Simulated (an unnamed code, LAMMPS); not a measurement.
# Molecular dynamics of amorphous Si0.7Ge0.3 (77 atoms), part 2 of 3

Aim: follow amorphous Si0.7Ge0.3 (77 atoms) for a short time with forces from DFT, then look at structure and electrons in the last frame.

unnamed code; Kohn-Sham DFT, PBE, PAW (set soft_2), plane waves.

The cell: 54 Si and 23 Ge. The quench rate of 20 K/ps is many orders above laboratory rates. The network of bonds at the start is that of the classical potential that made the cell. Only the Γ point is sampled, in a cell whose shortest periodic width is 12 Å.

So far. Step 3 (Dynamics started at 400 K): Mean square displacement from the first frame to the last: Si 0.10 Å², Ge 0.081 Å².

## (3) Dynamics started at 400 K (continued)

Mean square displacement against time lag:

```
time lag (fs)  Ge (Å²)  Si (Å²)
          2.0   3.5e-5   1.0e-4
          4.0   1.4e-4   4.0e-4
          8.0   5.5e-4  0.00157
         12.0  0.00123  0.00345
         16.0  0.00215  0.00592
         20.0  0.00331  0.00887
         24.0  0.00467   0.0122
         28.0  0.00622   0.0157
         32.0  0.00794   0.0193
         36.0  0.00981   0.0229
         40.0   0.0118   0.0264
         44.0   0.0139   0.0298
         48.0   0.0160   0.0329
         52.0   0.0182   0.0358
         56.0   0.0204   0.0384
         60.0   0.0227   0.0410
         64.0   0.0249   0.0434
         68.0   0.0271   0.0457
         72.0   0.0293   0.0481
         76.0   0.0315   0.0506
         80.0   0.0336   0.0532
         84.0   0.0357   0.0560
         88.0   0.0377   0.0589
         92.0   0.0397   0.0619
         96.0   0.0416   0.0651
```

Over the second half of 192 fs the temperature averages 298 K with swings of 10 K r.m.s. The conserved energy stays within 0.12 meV/atom, peak to peak. From first frame to last Si has the largest mean square displacement, 0.10 Å² at the end; the farthest move is 1.14 Å. The mean temperature of 298 K lies well off the 400 K of the input: without a thermostat, part of the starting kinetic energy flows into potential energy (about half from a start near a minimum). The count of bonds goes from 159 in the first frame to 160 in the last, by one set of cutoffs: 3 pairs passed out of them and 4 came within. The run spans 0.19 ps, too short for its means to be equilibrium values.

## (4) Local order late in the run

The g(r) is a mean over the second half; what follows it is taken at the last frame.

Density 3.2 g/cm³, 21.48 Å³ an atom.

Mean of 14 frames. Pair distribution functions g(r), in bins of 0.1 Å:

```
r (Å)  total  Si-Si  Si-Ge  Ge-Ge
 2.15   0.00   0.00   0.00   0.00
 2.25   0.64   1.26   0.04   0.00
 2.35   3.55   5.48   1.97   0.32
 2.45   4.36   3.67   5.28   3.84
 2.55   1.95   1.32   2.59   2.46
 2.65   0.76   0.17   0.91   3.36
 2.75   0.34   0.15   0.53   0.48
 2.85   0.12   0.01   0.25   0.17
 2.95   0.10   0.07   0.16   0.00
 3.05   0.18   0.20   0.20   0.00
 3.15   0.33   0.25   0.40   0.39
 3.25   0.42   0.38   0.44   0.57
 3.35   0.56   0.63   0.45   0.60
 3.45   0.79   0.95   0.66   0.56
 3.55   0.97   1.24   0.73   0.59
 3.65   1.51   1.64   1.38   1.42
 3.75   1.47   1.33   1.61   1.54
 3.85   1.64   1.64   1.48   2.39
 3.95   1.56   1.39   1.81   1.28
 4.05   1.60   1.56   1.72   1.26
 4.15   1.44   1.35   1.59   1.24
 4.25   1.48   1.51   1.45   1.50
 4.35   1.07   1.03   1.18   0.75
 4.45   0.97   1.04   0.90   0.93
 4.55   0.94   0.98   0.98   0.58
 4.65   0.88   0.84   0.88   1.12
 4.75   0.97   1.10   0.80   1.02
 4.85   0.88   0.82   0.97   0.77
 4.95   0.64   0.69   0.67   0.24
 5.05   0.75   0.72   0.84   0.46
 5.15   0.69   0.62   0.78   0.68
 5.25   0.78   0.86   0.66   0.85
 5.35   0.80   0.83   0.68   1.20
 5.45   0.84   0.81   0.78   1.26
 5.55   1.08   1.05   1.07   1.35
 5.65   1.10   1.04   1.18   1.03
 5.75   1.09   1.08   1.16   0.87
 5.85   1.14   1.11   1.23   0.82
```

Bonds by pair of elements; cutoffs follow the first minimum of g(r), held within bounds set by covalent radii, and pairs that aren't listed don't count as bonded:

```
pair A-B  cutoff (Å)  bonds  mean length (Å)  spread (Å)  shortest (Å)  B about A  A about B
   Si-Si        2.88     77             2.41       0.094          2.26       2.85       2.85
   Si-Ge        2.98     69             2.51       0.138          2.33       1.28          3
   Ge-Ge        2.98     14             2.56       0.108          2.46       1.22       1.22
```

How many atoms have how many bonded neighbours:

```
element  mean  3   4  5  6
     Ge  4.22  2  15  5  1
     Si  4.13  0  47  7  0
```

Bond angles, per cent of each kind in bins of 5°:

```
angle (°)  Si-Si-Si  Ge-Si-Si  Si-Ge-Si  Ge-Ge-Si  Ge-Si-Ge
    45–50       0.0       0.0       0.0       1.5       0.0
    50–55       0.0       0.7       2.5       0.0       2.9
    55–60       0.0       0.7       1.2       1.5       5.7
    60–65       0.0       0.7       0.0       1.5       0.0
    65–70       0.0       1.3       1.2       3.1       0.0
    70–75       0.0       0.7       1.2       3.1       0.0
    75–80       2.4       2.0       1.2       4.6       0.0
    80–85       4.8       0.7       1.2       6.2       5.7
    85–90       5.4       0.7       2.5       0.0       8.6
    90–95       8.4      10.0       1.2       7.7       5.7
   95–100      12.6      11.3      14.8      10.8       8.6
  100–105      10.8      13.3      12.3       6.2      14.3
  105–110      12.0      14.7      14.8      12.3      11.4
  110–115      13.8      12.0      11.1      12.3       8.6
  115–120       9.0      10.0      16.0      18.5       2.9
  120–125       8.4       6.0       3.7       3.1       8.6
  125–130       4.2       8.0       7.4       0.0      11.4
  130–135       3.0       3.3       2.5       3.1       0.0
  135–140       0.6       2.0       1.2       1.5       2.9
  140–145       0.0       0.0       0.0       3.1       0.0
  145–150       1.2       0.7       0.0       0.0       0.0
  150–155       0.6       0.7       0.0       0.0       2.9
  155–160       1.8       0.0       1.2       0.0       0.0
  160–165       1.2       0.7       2.5       0.0       0.0
```

Bond angles (no mean is given where the spread exceeds 20°):

```
   angle  count  mean (°)  spread (°)
Si-Si-Si    167       108          17
Ge-Si-Si    150       108        16.8
Si-Ge-Si     81       108        19.5
Ge-Ge-Si     65       103        19.8
Ge-Si-Ge     35         -           -
```

Bond length by coordination (bonds to H left out):

```
element  coordination  atoms  mean bond length (Å)
     Ge             3      2                  2.49
     Ge             4     15                  2.47
     Ge             5      5                  2.63
     Ge             6      1                  2.64
     Si             4     47                  2.42
     Si             5      7                  2.53
```

Rings of the network by King's shortest-path rule, up to 12 atoms, one path for each pair of neighbours; H, halogens, alkali and alkaline-earth atoms are left out, and the last column divides by all other atoms, bonded or not:

```
ring size (atoms)  rings  per network atom
                3      6             0.078
                4      8             0.104
                5     41             0.532
                6     64             0.831
                7     47              0.61
                8      7             0.091
```

For some of the pairs, g(r) has its first main peak near 2.4 Å (Si-Si), 2.5 Å (Si-Ge) and 2.5 Å (Ge-Ge). By these cutoffs 65 % of Ge atoms have 4 and 87 % of Si atoms have 4 bonded neighbours. The Si-Si-Si angle averages 108° with a spread of 17°. Rings of 6 atoms are the most common (37 % of those counted); sizes run from 3 to 8.

## (5) Single point at the last frame

The last frame is solved once more, with the analyses that the dynamics left out.

File input.yaml:

```yaml
crystal:
  lattice:
    - [11.8258, 0.0, 0.0]
    - [0.0, 11.8258, 0.0]
    - [0.0, 0.0, 11.8258]
  atoms:
    - { symbol: Si, position: [0.04166, 0.4405, 0.72121] }
    - { symbol: Si, position: [0.86097, 0.86403, 0.91685] }
    - { symbol: Si, position: [0.6824, 0.36001, 0.06252] }
    - { symbol: Si, position: [0.5529, 0.19084, 0.64842] }
    - { symbol: Si, position: [0.70842, 0.73004, 0.90068] }
    - { symbol: Si, position: [0.75945, 0.51978, 0.14209] }
    - { symbol: Si, position: [0.96646, 0.02467, 0.6124] }
    - { symbol: Si, position: [0.73227, 0.5865, 0.33084] }
    - { symbol: Si, position: [0.66039, 0.02475, 0.67337] }
    - { symbol: Si, position: [0.0874, 0.97265, 0.33315] }
    - { symbol: Si, position: [0.67318, 0.26567, 0.24774] }
    - { symbol: Si, position: [0.30545, 0.67758, 0.65894] }
    - { symbol: Si, position: [0.08434, 0.11247, 0.48081] }
    - { symbol: Si, position: [0.14842, 0.41313, 0.98724] }
    - { symbol: Si, position: [0.59887, 0.06985, 0.99916] }
    - { symbol: Si, position: [0.51918, 0.264, 0.99267] }
    - { symbol: Si, position: [0.28704, 0.19418, 0.74102] }
    - { symbol: Si, position: [0.10475, 0.97595, 0.84219] }
    - { symbol: Si, position: [0.35408, 0.87619, 0.62309] }
    - { symbol: Si, position: [0.48593, 0.25295, 0.30628] }
    - { symbol: Si, position: [0.92207, 0.38155, 0.57478] }
    - { symbol: Si, position: [0.38022, 0.59689, 0.18836] }
    - { symbol: Si, position: [0.04681, 0.67192, 0.15025] }
    - { symbol: Si, position: [0.62841, 0.73323, 0.53554] }
    - { symbol: Si, position: [0.08336, 0.62557, 0.40505] }
    - { symbol: Si, position: [0.79528, 0.62068, 0.76377] }
    - { symbol: Si, position: [0.59205, 0.52729, 0.47048] }
    - { symbol: Si, position: [0.82271, 0.70068, 0.57484] }
    - { symbol: Si, position: [0.55719, 0.82876, 0.36721] }
    - { symbol: Si, position: [0.14528, 0.93404, 0.02869] }
    - { symbol: Si, position: [0.88977, 0.80223, 0.1256] }
    - { symbol: Si, position: [0.39822, 0.60829, 0.81774] }
    - { symbol: Si, position: [0.96185, 0.56671, 0.85426] }
    - { symbol: Si, position: [0.99157, 0.97171, 0.14182] }
    - { symbol: Si, position: [0.18733, 0.31763, 0.15335] }
    - { symbol: Si, position: [0.14857, 0.44339, 0.30997] }
    - { symbol: Si, position: [0.69612, 0.70745, 0.09708] }
    - { symbol: Si, position: [0.00287, 0.80233, 0.42583] }
    - { symbol: Si, position: [0.14666, 0.72999, 0.9901] }
    - { symbol: Si, position: [0.01743, 0.78864, 0.8197] }
    - { symbol: Si, position: [0.51292, 0.4687, 0.73874] }
    - { symbol: Si, position: [0.40927, 0.53126, 0.57342] }
    - { symbol: Si, position: [0.88018, 0.1284, 0.10908] }
    - { symbol: Si, position: [0.7315, 0.02416, 0.8565] }
    - { symbol: Si, position: [0.84744, 0.16358, 0.9172] }
    - { symbol: Si, position: [0.54219, 0.8469, 0.67726] }
    - { symbol: Si, position: [0.98816, 0.81755, 0.62986] }
    - { symbol: Si, position: [0.25203, 0.40701, 0.47408] }
    - { symbol: Si, position: [0.99822, 0.13108, 0.79329] }
    - { symbol: Si, position: [0.83029, 0.35888, 0.93547] }
    - { symbol: Si, position: [0.43936, 0.14964, 0.48295] }
    - { symbol: Si, position: [0.3717, 0.22499, 0.13339] }
    - { symbol: Si, position: [0.44981, 0.29035, 0.80096] }
    - { symbol: Si, position: [0.69503, 0.08166, 0.17854] }
    - { symbol: Ge, position: [0.97213, 0.50181, 0.05947] }
    - { symbol: Ge, position: [0.11398, 0.59973, 0.60336] }
    - { symbol: Ge, position: [0.51136, 0.77445, 0.17452] }
    - { symbol: Ge, position: [0.79003, 0.23977, 0.41964] }
    - { symbol: Ge, position: [0.22012, 0.69547, 0.27014] }
    - { symbol: Ge, position: [0.28444, 0.57298, 0.99495] }
    - { symbol: Ge, position: [0.43518, 0.94679, 0.95324] }
    - { symbol: Ge, position: [0.12315, 0.28348, 0.82429] }
    - { symbol: Ge, position: [0.70193, 0.95909, 0.33818] }
    - { symbol: Ge, position: [0.00674, 0.29916, 0.41646] }
    - { symbol: Ge, position: [0.6808, 0.34518, 0.5705] }
    - { symbol: Ge, position: [0.89252, 0.54124, 0.45434] }
    - { symbol: Ge, position: [0.97791, 0.30198, 0.19691] }
    - { symbol: Ge, position: [0.27371, 0.90062, 0.29287] }
    - { symbol: Ge, position: [0.51626, 0.77204, 0.86758] }
    - { symbol: Ge, position: [0.25708, 0.20974, 0.5419] }
    - { symbol: Ge, position: [0.72336, 0.43088, 0.76363] }
    - { symbol: Ge, position: [0.41376, 0.9544, 0.43659] }
    - { symbol: Ge, position: [0.29792, 0.9946, 0.78488] }
    - { symbol: Ge, position: [0.78738, 0.05101, 0.50883] }
    - { symbol: Ge, position: [0.31395, 0.00375, 0.11598] }
    - { symbol: Ge, position: [0.41194, 0.45121, 0.34244] }
    - { symbol: Ge, position: [0.82781, 0.7746, 0.31937] }
kpoints:
  mp_grid: { grid: [1, 1, 1] }
hamiltonian:
  xc: pbe
scf:
  occupations: { method: gaussian, width: 0.05 }
output:
  forces: true
  stress: true
  populations: true
  dos:
    method: { smearing: { sigma: 0.15 } }
    de: 0.1
    projected: { site_lists: { Ge: [Ge], Si: [Si] } }
  eigenvalues: true
  write_density: true
  write_potential: true
  volumetric_format: npy
  elf: true
```

Command:

```bash
> dft run input.yaml --threads 4 --pin off --max-ram 8192MiB --backend cpu --events-out ev --progress --plain --runs-dir out
```

Numbers of over 12 decimals in the logs are rounded to 6 here.

What it wrote:

```text
[...]
Crystal: 77 atoms, lattice volume = 1653.833 Å³
Basis set: ecut = 420 eV, 32423 PW (Γ), exchange–correlation on 160×160×160 points (8 copies of the dense FFT grid, shifted against one another)
Bands: 346, of which v1, the nominal top of the filled ones, is band 269 counted from 1 (268 counted from 0)
Symmetry: 1 space group operations
[...]
k-points: 1
[...]
SCF iter   1: F=—  HF=-133094.269676 eV  |F-HF|=—  |Δ(HF+E_count)|=         —  Δρ=4.09e-3  dr2=1.03e0  ethr=1.77e-3  ⟨swp⟩=6.0  Hψ=1399  notcnv=0  defer=17
[...]
SCF iter  11: F=-133094.101199 eV  HF=-133094.101199 eV  |F-HF|=2.79e-8  |Δ(HF+E_count)|=   1.33e-7  Δρ=1.01e-6  dr2=8.20e-8  ethr=1.86e-11  ⟨swp⟩=16.0  Hψ=2722  notcnv=0
SCF 1 converged in 11 iterations: F = -133094.101199 eV  dr2 = 8.20e-8
[...]
SCF converged after 11 iterations
Free energy (F): -133094.101199 eV
[...]
Internal energy: -133094.101054 eV  (E = F + TS)
E sigma→0 (E₀):  -133094.101127 eV
Entropy (-TS):   -0.000145 eV (-0.002 meV/atom)
Fermi energy:    6.678559 eV
[...]
--- Forces (eV/Å), atoms counted from 1 ---
  atom   1  Si     0.41954880     0.22371714     0.24499621
  atom   2  Si    -0.96669411     0.13724770     0.45946859
  atom   3  Si    -0.53820406    -0.25161058     0.76295029
  atom   4  Si    -0.05557401     0.28337675     0.00349070
  atom   5  Si     0.04491224     0.14201412     0.05670805
  atom   6  Si     0.03133175     1.19927876     0.35509929
  atom   7  Si     0.08042212     0.28698774     0.21155912
  atom   8  Si     0.36864426    -0.15708746    -0.16740636
  atom   9  Si    -0.77875337    -0.45406754    -0.37712107
  atom  10  Si    -0.65671428    -0.57821455    -0.01597263
  atom  11  Si     0.03954310    -0.37848900    -0.35975327
  atom  12  Si    -0.31645252     0.46443807    -0.43781139
  atom  13  Si     0.12759515     0.08912180    -0.56150201
  atom  14  Si     0.07098834    -0.13007058     0.12579373
[...]
atom  76  Ge     0.46635790    -0.38687745    -0.06248088
  atom  77  Ge    -0.49910265     0.58761663     0.27215807
  max |Σ_I F_I| component: 3.54e-5 eV/Å
--- Stress (GPa, compression-positive) ---
        0.186702      -1.187924      -0.812643
       -1.187924      -1.411276      -0.086103
       -0.812643      -0.086103      -0.176627
  P = ⅓ Tr σ = -0.4671 GPa (-4.671 kbar)
--- Band table (eV) ---
[...]
--- Löwdin populations: 77 sites ---
  site symbol       q [e]
     0     Si      3.9282
     1     Si      3.9502
     2     Si      3.9595
[...]
76     Ge     13.9823
  spilling = 0.005775 (of n_electrons = 538.000000)
```

Elapsed: 25 s, on 4 threads of Arm Neoverse V1, shared host; peak memory 1.9 GiB.

The run gave:

| Quantity | Value |
| --- | --- |
| free energy | -133094.1012 eV |
| free energy per atom | -1728.4948 eV/atom |
| SCF cycles | 11 |
| pressure | -0.4671 GPa |
| r.m.s. force component | 0.4411 eV/Å |
| longest force | 1.358 eV/Å |
| Fermi energy | 6.679 eV |
| gap (highest filled to lowest empty level) | 0.2442 eV |
| spilling of the projection | 0.005775 |

Neighbours are counted within 2.88 Å (Si-Si), 2.98 Å (Si-Ge), 2.98 Å (Ge-Ge), the cutoffs taken from the dynamics.

Length of the force by element and coordination:

```
element  coordination  atoms  mean length of the force (eV/Å)  spread   least   most
     Ge           all     23                            0.643   0.269   0.157   1.26
     Ge             3      2                            0.847   0.142   0.705  0.990
     Ge             4     15                            0.636   0.297   0.157   1.26
     Ge             5      5                            0.600   0.196   0.364  0.957
     Ge             6      1                            0.556       0   0.556  0.556
     Si           all     54                             0.72   0.327  0.0363   1.36
     Si             4     47                            0.728   0.328  0.0363   1.36
     Si             5      7                            0.669   0.314   0.239  0.985
```

Löwdin charges by element and coordination (they lack the spilled electrons, 0.040 e an atom on average):

```
element  coordination  atoms  mean charge (e)  spread    least     most
     Ge           all     23           -0.007  0.0311  -0.0917   0.0545
     Ge             3      2          -0.0578  0.0339  -0.0917  -0.0239
     Ge             4     15          -0.0082  0.0214  -0.0446   0.0255
     Ge             5      5           0.0171  0.0317   -0.031   0.0545
     Ge             6      1          -0.0069       0  -0.0069  -0.0069
     Si           all     54           0.0605  0.0297  -0.0033    0.142
     Si             4     47           0.0585  0.0242   0.0036    0.111
     Si             5      7           0.0739  0.0516  -0.0033    0.142
```

States in the cell by windows of 1 eV, zero at the Fermi level; the larger projections on atomic orbitals stand beside the total:

```
from (eV)  to (eV)  total  Si p  Ge p  Si s  Ge s
      -14      -13    0.0   0.0   0.0   0.0   0.0
      -13      -12    2.0   0.1   0.0   1.2   0.7
      -12      -11   12.2   2.2   1.0   5.7   3.3
      -11      -10   23.2   5.2   2.1  10.3   5.6
      -10       -9   17.3   4.1   1.6   7.2   4.3
       -9       -8   22.8   5.8   2.0   9.5   5.4
       -8       -7   23.5   7.0   2.7   9.8   3.9
       -7       -6   20.4   7.8   2.8   7.2   2.6
       -6       -5   17.7   7.8   3.2   4.7   1.9
       -5       -4   23.8  13.6   5.0   3.9   1.1
       -4       -3   33.4  20.6   8.4   2.9   1.1
       -3       -2   47.2  29.9  12.6   2.9   1.2
       -2       -1   42.2  27.0  11.7   2.1   0.8
       -1        0   22.5  13.0   6.4   1.6   0.9
        0        1   22.1  11.0   4.6   3.4   1.7
        1        2   37.5  17.2   7.7   6.2   2.7
        2        3   44.5  21.0   9.3   5.5   2.0
```

Between -26 and -14 eV lie 230 more states.

[end of part 2 of 3]

[Logs are printed without paths, hosts, clocks, repeated set-up lines and the standing remarks that a program may print on its own settings, such as how far it seeks lower states.]

[Hosts, paths, dates, database ids (printed as entryN), source tags and the programs' standing remarks are cut or masked in the printed files.]
